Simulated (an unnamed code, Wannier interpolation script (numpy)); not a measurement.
# honeycomb GaP sheet capped with I on both sides: intrinsic spin Hall effect

Aim: the intrinsic spin Hall conductivity of honeycomb GaP sheet capped with I on both sides and its change with filling.

Program: the unnamed code. Level of theory: PBE, plane waves, spinors with spin–orbit coupling; Wannier interpolation. Results are calculated unless marked as measured.

### 1. Set-up

The cell holds 4 atoms: 1 Ga, 1 P and 2 I. Cell: a = 4.019 Å, b = 4.019 Å, c = 18.670 Å, α = 90.0°, β = 90.0°, γ = 120.0°. own sheet built from covalent radii, 13 A of vacuum; start for a relaxation. Vacuum lies along c.

 

### 2. Coarse relaxation

The built sheet is only a guess, so atoms and in-plane cell are relaxed first, cheaply: no spin–orbit coupling and a coarse mesh. The height of the cell is held.

Contents of input.yaml:

```yaml
crystal:
  lattice:
    - [4.019224, 0.0, 0.0]
    - [-2.009612, 3.48075, 0.0]
    - [0.0, 0.0, 18.67]
  atoms:
    - { symbol: Ga, position: [0.33333333, 0.66666667, 0.51405999] }
    - { symbol: P, position: [0.66666667, 0.33333333, 0.48192287] }
    - { symbol: I, position: [0.33333333, 0.66666667, 0.65385645] }
    - { symbol: I, position: [0.66666667, 0.33333333, 0.35016069] }
kpoints:
  mp_grid: { grid: [5, 5, 1] }
scf:
  occupations: { method: fermi_dirac, width: 0.05 }
  max_iter: 100
hamiltonian:
  xc: pbe
relax:
  adjacent_minimum: "off"
  f_tol: 0.05
  max_steps: 40
  cell: { fix: [c, alpha, beta] }
```

Command:

```sh
> dft run input.yaml --threads 4 --pin off --max-ram 10240MiB --backend cpu --events-out ev --progress --plain --runs-dir out
```

Numbers of over 12 decimals in the logs are rounded to 6 here.

The log of the run:

```text
Engine: dft, aarch64-unknown-linux-gnu
Pseudopotentials: kind: paw
Pseudopotential: Ga, paw, valence charge 13, recommended cutoff 420 eV (normal), Ga.paw
Pseudopotential: P, paw, valence charge 5, recommended cutoff 420 eV (normal), P.paw
Pseudopotential: I, paw, valence charge 17, recommended cutoff 420 eV (normal), I.paw
Functional definition: PBE
  parameter kappa = 0.804
[...]
cell:  # Å, volume = 276.1180 Å³
    - [4.132472, 0, 0]
    - [-2.066236, 3.578826, 0]
    - [0, 0, 18.67]
  atoms:
    - { symbol: Ga, position: [0.333333, 0.666667, 0.517726] }
    - { symbol: P, position: [0.666667, 0.333333, 0.480557] }
    - { symbol: I, position: [0.333333, 0.666667, 0.652935] }
    - { symbol: I, position: [0.666667, 0.333333, 0.348782] }
[key lines of the parts left out:]
SCF converged after 9 iterations
Free energy (F): -19565.350441 eV
Fermi energy:    0.110244 eV
P = ⅓ Tr σ = 0.0537 GPa (0.537 kbar)
```

Run time: 4.9 s. Hardware: 4 threads of Arm Neoverse V2, shared host; peak memory 0.55 GiB.

Relaxation path:

```csv
step,energy less that of the first step (eV),largest force component (eV/Å),pressure (GPa),volume (Å³)
1,0.0000,0.9607,0.82,261.19
2,-0.0894,0.3558,0.26,270.31
3,-0.1028,0.0497,-0.01,274.70
4,-0.1033,0.0495,0.05,276.12
5*,-0.1044,0.0493,0.05,276.12
```

Relaxation steps marked * repeat the geometry before them on a plane-wave basis chosen anew for their cell, so energy and pressure can jump there.

Forces are held to the 6 operations that the run works with; a distortion that breaks them can't arise in this run.

```csv
cell as run,before,after,change
a (Å),4.019,4.132,+2.8 %
b (Å),4.019,4.132,+2.8 %
```

The atoms that moved most (Å, along periodic axes as changes of fractional coordinates times the final cell, across vacuum about the mean position):

```csv
atom,dx,dy,dz,length
Ga1,0.000,0.000,0.068,0.068
I4,0.000,0.000,-0.026,0.026
P2,0.000,0.000,-0.026,0.026
I3,0.000,0.000,-0.017,0.017
```

The relaxed structure:

```xyz
4
Lattice="4.1325 0.0000 0.0000 -2.0662 3.5788 0.0000 0.0000 0.0000 18.6700" Properties=species:S:1:pos:R:3
Ga    0.0000    2.3859    9.6659
P     2.0662    1.1929    8.9720
I     0.0000    2.3859   12.1903
I     2.0662    1.1929    6.5118
```

### 3. Relaxation

A finer mesh and a tighter force limit carry the relaxation on; a new start also renews the basis for the changed cell.

Contents of input.yaml:

```yaml
crystal:
  lattice:
    - [4.132471911, 0.0, 0.0]
    - [-2.0662359555, 3.5788256553, 0.0]
    - [0.0, 0.0, 18.67]
  atoms:
    - { symbol: Ga, position: [0.3333333333, 0.6666666667, 0.5177261051] }
    - { symbol: P, position: [0.6666666667, 0.3333333333, 0.4805570018] }
    - { symbol: I, position: [0.3333333333, 0.6666666667, 0.6529349387] }
    - { symbol: I, position: [0.6666666667, 0.3333333333, 0.3487819544] }
kpoints:
  mp_grid: { grid: [7, 7, 1] }
scf:
  occupations: { method: fermi_dirac, width: 0.05 }
  max_iter: 100
hamiltonian:
  xc: pbe
relax:
  adjacent_minimum: "off"
  f_tol: 0.01
  max_steps: 60
  cell: { fix: [c, alpha, beta] }
```

The log of the run:

```text
[...]
Crystal: 4 atoms, lattice volume = 276.118 Å³
Basis set: ecut = 420 eV, 5319 PW (Γ), exchange–correlation on 60×60×250 points (8 copies of the dense FFT grid, shifted against one another)
Bands: 32, of which v1, the nominal top of the filled ones, is band 26 counted from 1 (25 counted from 0)
Symmetry: 6 space group operations
[...]
k-points: 8 of 49 (time reversal used)
[...]
--- Relaxed structure (3 steps of the walk, 3 accepted, 1 SCFs on fresh bases) ---
[...]
cell:  # Å, volume = 275.3839 Å³
    - [4.126975, -4.068665224611173e-19, 0]
    - [-2.063487, 3.574065, 0]
    - [0, 0, 18.67]
  atoms:
    - { symbol: Ga, position: [0.333333, 0.666667, 0.518131] }
    - { symbol: P, position: [0.666667, 0.333333, 0.480237] }
    - { symbol: I, position: [0.333333, 0.666667, 0.653377] }
    - { symbol: I, position: [0.666667, 0.333333, 0.348254] }
[key lines of the parts left out:]
SCF converged after 8 iterations
Free energy (F): -19565.367574 eV
Fermi energy:    0.156097 eV
P = ⅓ Tr σ = -0.0115 GPa (-0.115 kbar)
```

The job ended after 5.5 s (4 threads; peak memory 0.58 GiB; 20 s of CPU time).

Relaxation path:

```csv
step,energy less that of the first step (eV),largest force component (eV/Å),pressure (GPa),volume (Å³)
1,0.0000,0.0581,0.03,276.12
2,-0.0001,0.0627,-0.07,274.97
3,-0.0007,0.0058,-0.01,275.38
4*,-0.0006,0.0059,-0.01,275.38
```

Relaxation steps marked * repeat the geometry before them on a plane-wave basis chosen anew for their cell, so energy and pressure can jump there.

Forces are held to the 6 operations that the run works with; a distortion that breaks them can't arise in this run.

```csv
cell as run,before,after,change
a (Å),4.132,4.127,-0.1 %
b (Å),4.132,4.127,-0.1 %
```

Final coordinates:

```xyz
4
Lattice="4.1270 0.0000 0.0000 -2.0635 3.5741 0.0000 0.0000 0.0000 18.6700" Properties=species:S:1:pos:R:3
Ga    0.0000    2.3827    9.6735
P     2.0635    1.1914    8.9660
I     0.0000    2.3827   12.1986
I     2.0635    1.1914    6.5019
```

The relaxations use PAW potentials, the runs below norm-conserving ones.

### 4. The state with spin–orbit coupling

A spin Hall current needs spin–orbit coupling here, so the states are spinors from the start. The run fixes the density and the energy scale for the windows of the Wannier step. A path through the zone is solved too, as a test for the model.

Contents of input.yaml:

```yaml
crystal:
  lattice:
    - [4.1269748192, 0.0, 0.0]
    - [-2.0634874096, 3.5740650342, 0.0]
    - [0.0, 0.0, 18.67]
  atoms:
    - { symbol: Ga, position: [0.3333333333, 0.6666666667, 0.5181311881] }
    - { symbol: P, position: [0.6666666667, 0.3333333333, 0.4802372374] }
    - { symbol: I, position: [0.3333333333, 0.6666666667, 0.6533773489] }
    - { symbol: I, position: [0.6666666667, 0.3333333333, 0.3482542256] }
kpoints:
  mp_grid: { grid: [6, 6, 1] }
  band_path:
    path:
      - [0.0, 0.0, 0.0]
      - [0.5, 0.0, 0.0]
      - [0.3333333333, 0.3333333333, 0.0]
      - [0.0, 0.0, 0.0]
    npoints: 15
scf:
  occupations: { method: fermi_dirac, width: 0.05 }
  n_extra_bands: 12
  max_iter: 120
hamiltonian:
  xc: pbe
  pseudopotentials: { kind: nc_fr }
magnetization:
  noncollinear: true
  spin_orbit: true
basis:
  ecutwfc: "800 eV"
output:
  write_bands: true
  eigenvalues: true
checkpoint:
  write: ck
```

The log of the run:

```text
Warning: basis.ecutwfc = 800 eV is below the records' recommended 1088.45545 eV, and the density's cutoff is lower with it unless basis.ecutrho_ratio is high enough to keep the records' density cutoff: compare with a run at a higher cutoff
[...]
non-collinear run that drives no moment, with spin-orbit: no starting moment large enough to seed its density (crystal.atoms[].spin), no starting occupations that ask for one, no magnetisation constraint and no magnetic field, so the semilocal B_xc is pinned to zero
Crystal: 4 atoms, lattice volume = 275.384 Å³
Basis set: ecut = 800 eV, 14259 PW (Γ)
Bands: 44, of which v1, the nominal top of the filled ones, is band 32 counted from 1 (31 counted from 0)
Symmetry: 6 space group operations + 6 with time reversal
[...]
k-points: 7 of 36 (time reversal used)
Projection manifold: j_resolved (fully-relativistic pseudo-atomic orbitals)
[...]
SCF iter   1: F=—  HF=-2974.006868 eV  |F-HF|=—  |Δ(HF+E_count)|=         —  Δρ=1.92e-2  dr2=1.37e0  dr2_m=0.00e0 (ungated)  ethr=3.10e-3  |M|=0.00e0 ∫|m|=0.00e0 μB  |m|>n=0.0e0 m-floor=0.0e0 τ_xc=0.0e0  β_m=1.00  ⟨swp⟩=11.1  Hψ=2107  notcnv=0  defer=6
[...]
spin=Noncollinear: LDOS preconditioning applied to the charge; magnetization (m_x, m_y, m_z) channels mix plain (no charge-response kernel on spin).
SCF iter   2: F=—  HF=-2973.889042 eV  |F-HF|=—  |Δ(HF+E_count)|=   1.18e-1  Δρ=1.04e-2  dr2=1.07e0  dr2_m=0.00e0 (ungated)  ethr=3.10e-3  |M|=0.00e0 ∫|m|=0.00e0 μB  |m|>n=0.0e0 m-floor=0.0e0 τ_xc=0.0e0  β_m=0.48  ⟨swp⟩=3.7  Hψ=686  notcnv=0  defer=40
[...]
spin=Noncollinear: Resta preconditioning applied to the charge; magnetization (m_x, m_y, m_z) channels mix plain (no charge-response kernel on spin).
SCF iter   3: F=—  HF=-2973.703322 eV  |F-HF|=—  |Δ(HF+E_count)|=   1.86e-1  Δρ=4.18e-3  dr2=1.72e-1  dr2_m=0.00e0 (ungated)  ethr=3.10e-3  |M|=0.00e0 ∫|m|=0.00e0 μB  |m|>n=0.0e0 m-floor=0.0e0 τ_xc=0.0e0  β_m=0.43  ⟨swp⟩=4.0  Hψ=688  notcnv=0  defer=26
[...]
SCF iter   9: F=-2973.683933 eV  HF=-2973.683933 eV  |F-HF|=2.50e-8  |Δ(HF+E_count)|=   1.35e-6  Δρ=4.91e-6  dr2=8.84e-8  dr2_m=0.00e0 (ungated)  ethr=3.13e-10  |M|=0.00e0 ∫|m|=0.00e0 μB  |m|>n=0.0e0 m-floor=0.0e0 τ_xc=0.0e0  ⟨swp⟩=14.9  Hψ=1607  notcnv=0
SCF 1 converged in 9 iterations: F = -2973.683933 eV  dr2 = 8.84e-8
NSCF: frozen V_eff on 46 k-points
SCF converged after 9 iterations
Magnetization: |M| = 0.0000 μB,  M = (+0.0000, +0.0000, +0.0000) μB
Absolute magnetization: 0.0000 μB (∫|m|)
  site 0: m = (+0.0000, +0.0000, +0.0000) μB, |m| = 0.0000 μB  (R = 1.03 Å)
  site 1: m = (+0.0000, +0.0000, +0.0000) μB, |m| = 0.0000 μB  (R = 1.02 Å)
  site 2: m = (+0.0000, +0.0000, +0.0000) μB, |m| = 0.0000 μB  (R = 1.04 Å)
  site 3: m = (+0.0000, +0.0000, +0.0000) μB, |m| = 0.0000 μB  (R = 1.02 Å)
Free energy (F): -2973.683933 eV
[...]
Internal energy: -2973.681437 eV  (E = F + TS)
E sigma→0 (E₀):  -2973.682685 eV
Entropy (-TS):   -0.002496 eV (-0.624 meV/atom)
Fermi energy:    -0.191915 eV
[...]
--- Band table (eV; the first three rows and the last of 7) ---
  k-point 0: bands = [... 28 lower, -0.6472, -0.6472, -0.3024, -0.3024, -0.0965, -0.0965, 0.8887, 0.8887, ... 8 higher]
  k-point 1: bands = [... 28 lower, -1.0141, -1.0105, -0.4675, -0.4473, 0.7937, 0.8195, 1.1151, 1.1269, ... 8 higher]
  k-point 2: bands = [... 28 lower, -1.4474, -1.4385, -0.7783, -0.7732, 0.8706, 0.8848, 1.3511, 1.3525, ... 8 higher]
  k-point 6: bands = [... 28 lower, -2.3251, -2.0685, -2.0164, -1.9089, 1.4241, 1.4579, 2.6934, 2.7246, ... 8 higher]
```

The job ended after 59 s (4 threads; peak memory 2.5 GiB; 3.9 min of CPU time).

The column dr2 measures how far the density is from self-consistency, as an energy; F and HF (Harris–Foulkes) agree once it is small.

Numbers from this step:

```
Fermi energy                      : -0.1919 eV
gap, the smaller of mesh and path : 0.106 eV
```

The run, held to time reversal, converged; its Fermi energy lies at -0.19 eV on this program's zero.

The cutoff lies under the one recommended for these potentials, to save time; total energies need not be converged at it.

### 5. Topological invariants

The run restarts from the converged density, follows the filled states over planes of the zone, and reads parities where the symmetry of the state allows it.

input.yaml, the sections that differ from step 4:

```yaml
kpoints:
  mp_grid: { grid: [6, 6, 1] }
checkpoint:
  read: ck
output:
  topological_invariants: true
# crystal, scf, hamiltonian, magnetization, basis: as in step 4
```

The log of the run:

```text
[...]
Crystal: 4 atoms, lattice volume = 275.384 Å³
Basis set: ecut = 800 eV, 14259 PW (Γ)
Bands: 44, of which v1, the nominal top of the filled ones, is band 32 counted from 1 (31 counted from 0)
Symmetry: 6 space group operations + 6 with time reversal
[...]
k-points: 7 of 36 (time reversal used)
[...]
--- Topological invariants of the lowest 32 bands, as many as the electrons (of this functional, at the state reached) ---
  two sampled axes: the sheet's index is ν = 1
  bands 32 and 33 are separated throughout the plane, as estimated from the states at the SCF's k-points
  smallest direct gap kept (no minimum is searched for): 0.1258 eV, known to 1.9e-3 eV, at k = (0.0208, 0.0208, 0.0000) in reciprocal vectors
  plane       ν
  k3 = 0      1
[key lines of the parts left out:]
Converged-ψ floor refinement (derivative, response, wavefunction or occupation consumer): ⟨swp⟩=8.7  Hψ=2737  notcnv=0
SCF converged after 3 iterations
Magnetization: |M| = 0.0000 μB,  M = (+0.0000, +0.0000, +0.0000) μB
Free energy (F): -2973.683933 eV
Fermi energy:    -0.191938 eV
```

The job ended after 43 s (4 threads; peak memory 2.3 GiB).

Planes of the zone:

```csv
normal,place,result
b3,centre,ν = 1
```

The Z₂ index is 1: the filled bands are those of a quantum spin Hall system, with protected edge states across the direct gap.

### 6. The Wannier set

The dense sums are done on a tight-binding model made from this coarse mesh. The frozen window covers the Fermi energy, where the model has to be best; the outer window reaches high to give the trial orbitals states to project on.

Trial orbitals: Ga 4s, Ga 4p, P 3s, P 3p, I 5s and I 5p (32 spinor functions). The windows are counted from -0.15 eV, midway between the highest filled and the lowest empty state of the run before: outer to 10.8 eV above it, frozen to 3.0 eV.

input.yaml: that of step 5 with these lines changed.

```diff
@@ -26,3 +26,14 @@
   read: ck
+  post_process_only: true
 output:
-  topological_invariants: true
+  wannier:
+    kmesh: [4, 4, 1]
+    projections:
+      - { species: Ga, l: s, shell: 4 }
+      - { species: Ga, l: p, shell: 4 }
+      - { species: P, l: s, shell: 3 }
+      - { species: P, l: p, shell: 3 }
+      - { species: I, l: s, shell: 5 }
+      - { species: I, l: p, shell: 5 }
+    seedname: w
+    disentanglement: { window: [-14.18, 10.65], frozen_window: [-14.18, 2.9] }
```

The log of the run:

```text
[...]
Crystal: 4 atoms, lattice volume = 275.384 Å³
Basis set: ecut = 800 eV, 14259 PW (Γ)
Bands: 44, of which v1, the nominal top of the filled ones, is band 32 counted from 1 (31 counted from 0)
Symmetry: 6 space group operations + 6 with time reversal
[...]
k-points: 7 of 36 (time reversal used)
Projection manifold: j_resolved (fully-relativistic pseudo-atomic orbitals)
[...]
SCF 1: post-processed at a frozen density
[...]
the Wannier pass solved 6 of the 16 points of its mesh, and has the states at the others by symmetry: states obtained by the crystal's operations at points that were solved too leave a residual of 7.59e-14 eV (read by the count's bands and the next), within 6.67e-6 eV
[...]
post-processed at a frozen density (a non-self-consistent diagonalisation pass)
Frozen density: held to its close (this run's Kohn–Sham map moves it by 1.014 times the closing residual that it is held to, a close tighter than 2.5e-8 e/Å³ being held as that figure; up to 4 times is held)
Magnetization: |M| = 0.0000 μB,  M = (+0.0000, +0.0000, +0.0000) μB
Absolute magnetization: 0.0000 μB (∫|m|)
  site 0: m = (+0.0000, +0.0000, +0.0000) μB, |m| = 0.0000 μB  (R = 1.03 Å)
  site 1: m = (+0.0000, +0.0000, +0.0000) μB, |m| = 0.0000 μB  (R = 1.02 Å)
  site 2: m = (+0.0000, +0.0000, +0.0000) μB, |m| = 0.0000 μB  (R = 1.04 Å)
  site 3: m = (+0.0000, +0.0000, +0.0000) μB, |m| = 0.0000 μB  (R = 1.02 Å)
Free energy (F): -2973.683933 eV
[...]
Internal energy: -2973.681437 eV  (E = F + TS)
E sigma→0 (E₀):  -2973.682685 eV
Entropy (-TS):   -0.002496 eV (-0.624 meV/atom)
Fermi energy:    -0.191915 eV
[...]
--- Band table (eV; the first three rows and the last of 7) ---
  k-point 0: bands = [... 28 lower, -0.6472, -0.6472, -0.3024, -0.3024, -0.0965, -0.0965, 0.8887, 0.8887, ... 8 higher]
  k-point 1: bands = [... 28 lower, -1.0141, -1.0105, -0.4675, -0.4473, 0.7937, 0.8195, 1.1151, 1.1269, ... 8 higher]
  k-point 2: bands = [... 28 lower, -1.4474, -1.4385, -0.7783, -0.7732, 0.8706, 0.8848, 1.3511, 1.3525, ... 8 higher]
  k-point 6: bands = [... 28 lower, -2.3251, -2.0685, -2.0164, -1.9089, 1.4241, 1.4579, 2.6934, 2.7246, ... 8 higher]
```

Elapsed: 99 s, on 4 threads; peak memory 3 GiB.

The run wrote the overlaps, projections and energies for the next step.

(Part 1 of 2 ends here.)

[Logs and program files are shortened in this print: banners, set-up blocks, solver, clock and traceback lines can be left out without a mark of their own.]

[Logs are printed without paths, hosts, clocks, repeated set-up lines and the standing remarks that a program may print on its own settings, such as how far it seeks lower states.]

[Hosts, paths, dates, database ids (printed as entryN), source tags and the programs' standing remarks are cut or masked in the printed files.]

[Where a cell is said to come from a database of computed structures, the database is the Materials Project.]

[Lattice constants of own cells that a recipe calls measured were typed without a cited source.]
